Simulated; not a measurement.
# ZrSe2/ZrSe2 (1T multilayer): band gap by G0W0 on LDA, part 2 of 2

How far does one-shot GW move the LDA gap of ZrSe2/ZrSe2 (1T multilayer)?

LDA, then G0W0 on it, plane waves, PAW. Known limits of the many-body steps: finite bands, screening cutoff and k mesh; no spin-orbit coupling in G0W0; screening cutoff under 40 eV in some runs.

So far. Step 3 (Bands along the symmetry lines): Over mesh and path the gap is 0.169 eV, from k = Γ to k = (0.500, 0.000, 0.000). The least direct gap found is 0.954 eV, at k = Γ. The program's warnings for this run: xc potential rough in thin density.

In doubt: masses and optical values from hybrid runs of this build are listed as unsure (in some of the runs), which bears on the screening that GW takes from such a start.

## 4. The quasiparticle correction

G0W0 replaces the xc potential by a self-energy built once from the orbitals of the start. Levels are corrected in the window of bands that the input names, at points of the mesh.

This step: G0W0 on LDA, plane waves, PAW; PAW set soft_1.

The input, input.yaml:

```yaml
crystal:
  lattice:
    - [3.7126241146, 0.0, 0.0]
    - [-1.8563120573, 3.2152267979, 0.0]
    - [0.0, 0.0, 41.4]
  atoms:
    - { symbol: Zr, position: [0.0, 0.0, 0.4281342289] }
    - { symbol: Se, position: [0.3333333333, 0.6666666667, 0.4661160946] }
    - { symbol: Se, position: [0.6666666667, 0.3333333333, 0.39033827] }
    - { symbol: Zr, position: [0.0, 0.0, 0.5718657711] }
    - { symbol: Se, position: [0.3333333333, 0.6666666667, 0.60966173] }
    - { symbol: Se, position: [0.6666666667, 0.3333333333, 0.5338839054] }
  periodic: [true, true, false]
kpoints:
  mp_grid: { grid: [6, 6, 1] }
hamiltonian:
  xc: lda
  pseudopotentials: { kind: paw, paw: { folder: soft_1 }, xc_functional: pbe }
scf:
  occupations: { method: fixed }
  convergence: { dr2_threshold: 1.0e-10 }
gw:
  n_empty_bands: 588
  ecut_chi: 65.0
  qp_bands: [v2, c2]
  qp_kpoints: band_edges
  screening: { model: contour_deformation }
```

Command:

```
$ dft run input.yaml --threads 4 --pin off --max-ram 17510MiB --backend cpu --events-out ev --progress --plain --runs-dir out
```

Numbers of over 12 decimals in the logs are rounded to 6 here.

Output:

```text
[...]
Crystal: 6 atoms, lattice volume = 494.189 Å³
Basis set: ecut = 420 eV, 9715 PW (Γ)
Bands: 53, of which v1, the nominal top of the filled ones, is band 44 counted from 1 (43 counted from 0)
Symmetry: 12 space group operations
[...]
k-points: 7 of 36
[...]
SCF iter   1: F=—  HF=-29697.029721 eV  |F-HF|=—  |Δ(HF+E_count)|=         —  Δρ=2.09e-2  dr2=3.23e0  ethr=3.10e-3  ⟨swp⟩=6.9  Hψ=1393  notcnv=0  defer=46
[...]
SCF iter  12: F=-29695.903028 eV  HF=-29695.903028 eV  |F-HF|=1.09e-11  |Δ(HF+E_count)|=  3.42e-10  Δρ=1.18e-7  dr2=5.52e-11  ethr=1.00e-12  ⟨swp⟩=20.6  Hψ=2109  notcnv=0
SCF 1 converged in 12 iterations: F = -29695.903028 eV  dr2 = 5.52e-11
[...]
G₀W₀ screening: q 1/7
[... further progress lines ...]
SCF converged after 12 iterations
Free energy (F): -29695.903028 eV
[...]
Internal energy: -29695.903028 eV  (E = F + TS)
E sigma→0 (E₀):  -29695.903028 eV
Fermi energy:    -5.637614 eV
[...]
--- Band table (eV; the first three rows and the last of 7) ---
  k-point 0: bands = [... 40 lower, -5.7851, -5.7851, -5.6376, -5.6376, -4.6839, -4.6839, -4.6611, -4.6611, ... 5 higher]
  k-point 1: bands = [... 40 lower, -6.7750, -6.5323, -6.3597, -6.1213, -4.7424, -4.7242, -3.8699, -3.8406, ... 5 higher]
  k-point 2: bands = [... 40 lower, -7.3193, -6.9492, -6.7313, -6.6584, -5.2661, -5.1549, -3.2713, -3.1991, ... 5 higher]
  k-point 6: bands = [... 40 lower, -8.0486, -7.8453, -7.8453, -7.5994, -3.8718, -3.8365, -3.4482, -3.4482, ... 5 higher]
--- G₀W₀: contour deformation, 8 samples at zero and on the imaginary axis and 2 off it, 36 q-points, 588 empty bands' worth ---
  eigenvalues of the whole cell's RPA ε∞ on this k-mesh (on a slab, of 1 + 4πα/V) = 1.2506, 9.1667, 9.1667; static W/v taken at q = 0 is 0.271017
  bands read: the sum over 632 bands ends inside a degenerate multiplet in 1 slot, whose members it reads at an even weight; the widest, k=0: bands 632 to 633 (counted from 1) at 1/2 each
  gw.qp_kpoints: band_edges: 4 of 7 stored k-points solved, in 1 pass; an edge of the gap read off the rows below is read off those points alone
    valence top: of the k-points left out ik 4 came nearest to being solved in a further pass, in band 44 (counted from 1, as in the quasiparticle table): it holds the edge there only if its correction is more favourable than any solved in that band by at least 0.892 eV; those differ by 0.107 eV
    conduction bottom: of the k-points left out ik 5 came nearest to being solved in a further pass, in band 45 (counted from 1, as in the quasiparticle table): it holds the edge there only if its correction is more favourable than any solved in that band by at least 0.858 eV; those differ by 0.136 eV
    ik  band        ε_KS         Σx   Σc(E_QP)       V_xc       Z   E_QP_lin       E_QP  E_QP is
     0    43     -5.6376   -17.5815     1.3944   -16.1940  0.7094    -5.6306    -5.6306  root
     0    44     -5.6376   -17.5815     1.3944   -16.1940  0.7094    -5.6306    -5.6306  root
     0    45     -4.6839   -10.6518    -4.8607   -16.2560  0.6902    -3.8947    -3.9404  root
     0    46     -4.6839   -10.6518    -4.8607   -16.2560  0.6902    -3.8947    -3.9404  root
     1    43     -6.3597   -16.8428     1.1421   -15.7387  0.7003    -6.3217    -6.3216  root
     1    44     -6.1213   -17.0366     1.5928   -15.4171  0.7010    -6.1481    -6.1480  root
     1    45     -4.7424   -10.4084    -4.6207   -15.7128  0.6918    -4.0218    -4.0586  root
     1    46     -4.7242   -10.5348    -4.5737   -15.7972  0.6930    -3.9980    -4.0355  root
     2    43     -6.7313   -17.2948     1.6747   -15.5655  0.6960    -6.7862    -6.7859  root
     2    44     -6.6584   -17.2272     1.8277   -15.3448  0.6919    -6.7130    -6.7131  root
     2    45     -5.2661   -10.1229    -4.2306   -14.9794  0.7002    -4.6134    -4.6402  root
     2    46     -5.1549   -10.3628    -4.1991   -15.1996  0.6986    -4.4882    -4.5171  root
     3    43     -6.9231   -17.1149     1.9262   -15.0959  0.6883    -7.0166    -7.0159  root
     3    44     -6.6707   -17.6149     1.9119   -15.6031  0.6982    -6.7710    -6.7706  root
     3    45     -5.4693   -10.2932    -4.0173   -14.9181  0.7016    -4.8378    -4.8617  root
     3    46     -5.3367   -10.5773    -4.0027   -15.2036  0.7002    -4.6861    -4.7131  root
```

Run time: 7.5 min. Hardware: 4 threads of Arm Neoverse V2, shared host; peak memory 4.8 GiB; 29 min of CPU time.

This step gave:

```yaml
bands_summed: 632
plane_waves_in_the_screening_matrix: 625
q_points_in_the_mesh: 36
g0w0_gap_over_the_corrected_points: 0.7689 eV
k_of_the_valence_top: 0, 0, 0
k_of_the_conduction_bottom: 0, -0.5, 0
starting_gap_on_the_mesh: 0.1683 eV
z_at_the_valence_top: 0.7094
z_at_the_conduction_bottom: 0.7016
least_direct_g0w0_gap_over_the_corrected_points: 1.690 eV
```

Over 4 of 7 irreducible mesh points the G0W0 gap is 0.769 eV, from k = Γ to k = (0.000, -0.500, 0.000). The LDA gap of this run on the mesh is 0.168 eV. The two states that bound the G0W0 gap lie that far apart at the start, so the correction of the gap is 0.769 − 0.168 = +0.601 eV. The start of this run differs from the step before in occupations.

Labels follow the order of the start: v1 is the top filled band, c1 the lowest empty one; levels that stay degenerate share a row, the window can cut a multiplet, doubted levels are not marked in this list, bands outside the window were not corrected, and the list may be a part of the corrected levels. The levels before and after the correction (eV, zero at the valence-band top of each column):

```
           conduction bottom  valence top
Kohn-Sham               0.17         0.00
     G0W0               0.77         0.00
```

|  | level | occupation | energy (eV) |
| --- | --- | --- | --- |
| Kohn-Sham | Γ v2-v1 | 2 | 0.000 |
| Kohn-Sham | Γ c1-c2 | 0 | 0.954 |
| Kohn-Sham | (0 -0.5 0) v2 | 2 | -1.285 |
| Kohn-Sham | (0 -0.5 0) v1 | 2 | -1.033 |
| Kohn-Sham | (0 -0.5 0) c1 | 0 | 0.168 |
| Kohn-Sham | (0 -0.5 0) c2 | 0 | 0.301 |
| G0W0 | Γ v2-v1 | 2 | 0.000 |
| G0W0 | Γ c1-c2 | 0 | 1.690 |
| G0W0 | (0 -0.5 0) v2 | 2 | -1.385 |
| G0W0 | (0 -0.5 0) v1 | 2 | -1.140 |
| G0W0 | (0 -0.5 0) c1 | 0 | 0.769 |
| G0W0 | (0 -0.5 0) c2 | 0 | 0.918 |

The parts of the quasiparticle energy for the two states that bound the G0W0 gap, in eV on the run's own scale (QP = start + Σx + Σc − Vxc, with Σc at the quasiparticle energy):

```
             edge                       k  band   start       Σx      Σc      Vxc      Z      QP
      valence top                       Γ    43  −5.638  −17.581   1.394  −16.194  0.709  −5.631
conduction bottom  (0.000, -0.500, 0.000)    45  −5.469  −10.293  −4.017  −14.918  0.702  −4.862
```

## 5. Spin-orbit coupling

This run has two-component orbitals with spin-orbit coupling.

This step: DFT, LDA with spin-orbit coupling, plane waves, PAW; PAW set soft_1.

input.yaml, as its differences from that of step 4:

```diff
@@ -15,13 +15,17 @@
   mp_grid: { grid: [6, 6, 1] }
+  band_path:
+    path: [[0.0, 0.0, 0.0], [0.5, 0.0, 0.0], [0.3333333333, 0.3333333333, 0.0]]
+    npoints: 1
 hamiltonian:
   xc: lda
-  pseudopotentials: { kind: paw, paw: { folder: soft_1 }, xc_functional: pbe }
+  pseudopotentials: { kind: paw_fr, paw: { folder: soft_1 }, xc_functional: pbe }
 scf:
-  occupations: { method: fixed }
-  convergence: { dr2_threshold: 1.0e-10 }
-gw:
-  n_empty_bands: 588
-  ecut_chi: 65.0
-  qp_bands: [v2, c2]
-  qp_kpoints: band_edges
-  screening: { model: contour_deformation }
+  occupations: { method: fermi_dirac, width: 0.02 }
+  n_extra_bands: 12
+magnetization:
+  noncollinear: true
+  spin_orbit: true
+output:
+  eigenvalues: true
+  forces: true
+  stress: true
```

Output:

```text
[...]
non-collinear run that drives no moment, with spin-orbit: no starting moment large enough to seed its density (crystal.atoms[].spin), no starting occupations that ask for one, no magnetisation constraint and no magnetic field, so the semilocal B_xc is pinned to zero
Crystal: 6 atoms, lattice volume = 494.189 Å³
Basis set: ecut = 420 eV, 9715 PW (Γ)
Bands: 100, of which v1, the nominal top of the filled ones, is band 88 counted from 1 (87 counted from 0)
Symmetry: 12 space group operations + 12 with time reversal
[...]
k-points: 7 of 36
Projection manifold: j_resolved (fully-relativistic pseudo-atomic orbitals)
[...]
SCF iter   1: F=—  HF=-29699.285126 eV  |F-HF|=—  |Δ(HF+E_count)|=         —  Δρ=2.09e-2  dr2=3.24e0  dr2_m=0.00e0 (ungated)  ethr=3.10e-3  |M|=0.00e0 ∫|m|=0.00e0 μB  |m|>n=0.0e0 m-floor=0.0e0 τ_xc=0.0e0  β_m=0.30  ⟨swp⟩=10.4  Hψ=2132  notcnv=0
[...]
spin=Noncollinear: Resta preconditioning applied to the charge; magnetization (m_x, m_y, m_z) channels mix plain (no charge-response kernel on spin).
SCF iter   2: F=—  HF=-29698.520856 eV  |F-HF|=—  |Δ(HF+E_count)|=   7.64e-1  Δρ=1.23e-2  dr2=1.04e0  dr2_m=0.00e0 (ungated)  ethr=3.10e-3  |M|=0.00e0 ∫|m|=0.00e0 μB  |m|>n=0.0e0 m-floor=0.0e0 τ_xc=0.0e0  β_m=0.47  ⟨swp⟩=2.7  Hψ=535  notcnv=0  defer=38
[...]
SCF iter  11: F=-29698.169716 eV  HF=-29698.169716 eV  |F-HF|=2.16e-8  |Δ(HF+E_count)|=   9.30e-8  Δρ=1.76e-6  dr2=1.52e-8  dr2_m=0.00e0 (ungated)  ethr=1.14e-10  |M|=0.00e0 ∫|m|=0.00e0 μB  |m|>n=0.0e0 m-floor=0.0e0 τ_xc=0.0e0  ⟨swp⟩=17.3  Hψ=2038  notcnv=0
SCF 1 converged in 11 iterations: F = -29698.169716 eV  dr2 = 1.52e-8
[...]
SCF converged after 11 iterations
Magnetization: |M| = 0.0000 μB,  M = (+0.0000, +0.0000, +0.0000) μB
Absolute magnetization: 0.0000 μB (∫|m|)
  site 0: m = (+0.0000, +0.0000, +0.0000) μB, |m| = 0.0000 μB  (R = 1.09 Å)
  site 1: m = (+0.0000, +0.0000, +0.0000) μB, |m| = 0.0000 μB  (R = 1.10 Å)
  site 2: m = (+0.0000, +0.0000, +0.0000) μB, |m| = 0.0000 μB  (R = 1.09 Å)
  site 3: m = (+0.0000, +0.0000, +0.0000) μB, |m| = 0.0000 μB  (R = 1.09 Å)
  site 4: m = (+0.0000, +0.0000, +0.0000) μB, |m| = 0.0000 μB  (R = 1.09 Å)
  site 5: m = (+0.0000, +0.0000, +0.0000) μB, |m| = 0.0000 μB  (R = 1.10 Å)
Free energy (F): -29698.169716 eV
[...]
Internal energy: -29698.167249 eV  (E = F + TS)
E sigma→0 (E₀):  -29698.168483 eV
Entropy (-TS):   -0.002467 eV (-0.411 meV/atom)
Fermi energy:    -5.490290 eV
[...]
--- Forces (eV/Å), atoms counted from 1 ---
  atom   1  Zr    -0.00000000    -0.00000000     0.00467891
  atom   2  Se     0.00000000    -0.00000000     0.02332965
  atom   3  Se     0.00000000     0.00000000    -0.02571743
  atom   4  Zr    -0.00000000     0.00000000    -0.00467891
  atom   5  Se     0.00000000    -0.00000000     0.02571743
  atom   6  Se     0.00000000     0.00000000    -0.02332965
  max |Σ_I F_I| component: 3.47e-18 eV/Å
--- 2D stress c σ (N/m, compression-positive) ---
       -0.207712       0.000000       0.000000
        0.000000      -0.207712       0.000000
        0.000000       0.000000       0.000000
  P = ½ c Tr σ = -0.2077 N/m
--- Band table (eV; the first three rows and the last of 7) ---
  k-point 0: bands = [... 84 lower, -5.6302, -5.6302, -5.4795, -5.4795, -4.6810, -4.6810, -4.6737, -4.6737, ... 8 higher]
  k-point 1: bands = [... 84 lower, -6.3889, -6.3889, -6.0770, -6.0770, -4.7366, -4.7366, -4.7192, -4.7192, ... 8 higher]
  k-point 2: bands = [... 84 lower, -6.8287, -6.8287, -6.5674, -6.5674, -5.2603, -5.2603, -5.1502, -5.1502, ... 8 higher]
  k-point 6: bands = [... 84 lower, -7.8165, -7.8165, -7.5977, -7.5977, -3.8650, -3.8650, -3.8303, -3.8303, ... 8 higher]
```

Wall time 33 s (4 threads); peak memory 2.9 GiB.

Numbers from this step:

```yaml
gap: 0.01563 eV
valence_top_at: Γ
conduction_bottom_at: M
least_direct_gap: 0.7985 eV
cell_height: 41.4 Å
thickness_between_outer_atoms: 9.080 Å
ionisation_potential_top_face: 5.479 eV
electron_affinity_top_face: 5.464 eV
```

Over mesh and listed points the gap is 0.016 eV, from k = Γ to k = (0.500, 0.000, 0.000). The least direct gap found is 0.798 eV, at k = Γ. A gap this narrow can be one between bands that have crossed; their order was not checked. It is no wider than five times the smearing of 0.02 eV. LDA+SOC against LDA: 0.016 − 0.169 = −0.153 eV, with the same mesh, set of files (read in its fully relativistic form for the spin-orbit run) and cutoff, and both edges at the same k points. The spin-orbit run sees mesh and listed points alone, so its gap is an upper bound: the coupling can move an edge off these points, and the change over the zone, its sign included where it is small, is not known. The order of the bands was not checked, so with a gap cut this far they may have crossed.

## 6. The runs together

Each gap is the least one over the points named; times are wall times on shared hosts, not benchmarks. A G0W0 time includes the run's own self-consistent start. Runs with listed points see these and the mesh alone, so an edge that moves elsewhere is missed. Rows marked * are further runs, not shown as steps, whose inputs differ from the G0W0 step on the same start in the columns given; solver thresholds can differ too. Symmetry makes (0.500, 0.000, 0.000) and (0.000, -0.500, 0.000) one point.

```csv
level,mesh,"files, cutoff","bands summed, screening",points,gap (eV),valence top,conduction bottom,least direct gap (eV),time
LDA,6×6×1,"soft_1 PAW, 420 eV",-,mesh and path,0.169,Γ,"(0.500, 0.000, 0.000)",0.954,7.1 s
LDA+SOC,6×6×1,"soft_1 PAW, 420 eV",-,mesh and listed points,0.016,Γ,"(0.500, 0.000, 0.000)",0.798,33 s
G0W0@LDA*,6×6×1,"soft_1 PAW, 420 eV","286, 36 eV",4 of 7 irreducible mesh points,0.680,Γ,"(0.000, -0.500, 0.000)",1.612,92 s
G0W0@LDA,6×6×1,"soft_1 PAW, 420 eV","632, 65 eV",4 of 7 irreducible mesh points,0.769,Γ,"(0.000, -0.500, 0.000)",1.690,7.5 min
```

## 7. Outcome

* LDA gap over mesh and path: 0.169 eV, from k = Γ to k = (0.500, 0.000, 0.000)
* G0W0@LDA gap over 4 of 7 irreducible mesh points: 0.769 eV, from k = Γ to k = (0.000, -0.500, 0.000)
* LDA+SOC gap over mesh and listed points: 0.016 eV
* GW settings: 6×6×1 mesh, 588 empty bands, screening to 65 eV, PAW set soft_1 files
* known limits: finite bands, screening cutoff and k mesh; no spin-orbit coupling in G0W0; screening cutoff under 40 eV in some runs

Over 4 of 7 irreducible mesh points the G0W0 gap is 0.769 eV, from k = Γ to k = (0.000, -0.500, 0.000). The LDA gap of this run on the mesh is 0.168 eV. The two states that bound the G0W0 gap lie that far apart at the start, so the correction of the gap is 0.769 − 0.168 = +0.601 eV. The valence state moves by −5.631 − (−5.638) = +0.007 eV and the conduction state by −4.862 − (−5.469) = +0.607 eV, on the run's own scale; with 286 bands the edge states move by +0.314 and +0.826 eV, so the split between the edges depends on the bands and cutoff. Both edges that LDA shows over mesh and path lie at k points where levels were corrected. Levels at other points were not corrected, so a lower G0W0 gap elsewhere in the zone is not ruled out. From 286 bands and 36 eV to 632 bands and 65 eV the gap moves by 0.769 − 0.680 = +0.089 eV; bands and screening cutoff rise together, so their parts are not told apart. Two runs can't test a law of convergence, so the limit is not known. G0W0 on other starts in this series, not shown as steps and not all at these settings: 1.101 eV on HSE06 (6×6×1, soft_1 PAW, 317 bands, 39 eV). LDA+SOC against LDA: 0.016 − 0.169 = −0.153 eV, with the same mesh, set of files (read in its fully relativistic form for the spin-orbit run) and cutoff, and both edges at the same k points. The spin-orbit run sees mesh and listed points alone, so its gap is an upper bound: the coupling can move an edge off these points, and the change over the zone, its sign included where it is small, is not known. The order of the bands was not checked, so with a gap cut this far they may have crossed. What spin-orbit coupling does to the G0W0 levels was not computed, so no sum with the G0W0 gap is formed. The G0W0 runs are scalar-relativistic. No pair of G0W0 runs that differ in the mesh alone is shown (6×6×1 is a supercell whose nearest images lie 22 Å apart), so the error from the mesh is not known here. G0W0 is shown with one set of atomic data (soft_1 PAW), so the error from the files is not known here. A screening cutoff under 40 eV is crude: G0W0@LDA with 286 bands at 36 eV.

[Paths, hosts, dates, memory and timing lines, banners, echoed tables and standing remarks are left out of the program output.]

[Logs are printed without paths, hosts, clocks, repeated set-up lines and the standing remarks that a program may print on its own settings, such as how far it seeks lower states.]

[Runs of the session that timed out or met a known fault of the program may be left out.]

[Cells called generated may have been cut or substituted from an entry of the Crystallography Open Database or the Materials Project.]

[Hosts, paths, dates, database ids (printed as entryN), source tags and the programs' standing remarks are cut or masked in the printed files.]
